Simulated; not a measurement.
The compound is VO2 (1T sheet).

The cell holds 3 atoms: 1 V and 2 O. Its edges and angles: a = 2.785 Å, b = 2.785 Å, c = 28.557 Å, α = 90.0°, β = 90.0°, γ = 120.0°. Vacuum lies along c.

```xyz
3
Lattice="0.0000 1.9692 1.9692 1.9692 -1.9692 0.0000 16.4876 16.4876 -16.4876" Properties=species:S:1:pos:R:3
V     5.3055    5.3055   -5.3055
O     7.2061    5.2369   -5.2369
O     5.3740    5.3740   -3.4048
```

The structure was relaxed with LDA. The structure was generated from a model, not taken from a measurement. The runs that relaxed it are not among those shown. The program's search for lower electronic states was switched off, so nothing shows that the state found is the lowest. PAW set soft_2, made with PBE.

A constrained-RPA run (non-magnetic LDA; V d + anion p, bands v7 to c4, 6×6×1 mesh, medium accuracy) builds 11 functions on bands 12 eV wide, with 13.0 electrons in the window. The bare on-site interaction is 20.7 eV and the bare J 0.74 eV.

Estimate U, U′ and J.

On the V d shell, U = 13.21 eV (64 % of the bare value), U′ = 11.97 eV, J = 0.61 eV.

The parent state is non-magnetic and the interaction static (zero frequency); U depends on the window and the orbitals, so it belongs to this model alone. A window that holds the anion p bands defines a model with explicit ligands; its U belongs to that model and is not the U of DFT+U.

Measured cost: 3.7 min on 4 threads of Arm Neoverse V1, shared host (SCF and constrained RPA, LDA, VO2, 3 atoms, k-mesh 12×12×1, cutoff 420 eV, screening k-mesh 6×6×1).

[Paths, hosts, dates, memory and timing lines, banners, echoed tables and standing remarks are left out of the program output.]

[Logs are printed without paths, hosts, clocks, repeated set-up lines and the standing remarks that a program may print on its own settings, such as how far it seeks lower states.]

[Runs of the session that timed out or met a known fault of the program may be left out.]

[Hosts, paths, dates, database ids (printed as entryN), source tags and the programs' standing remarks are cut or masked in the printed files.]
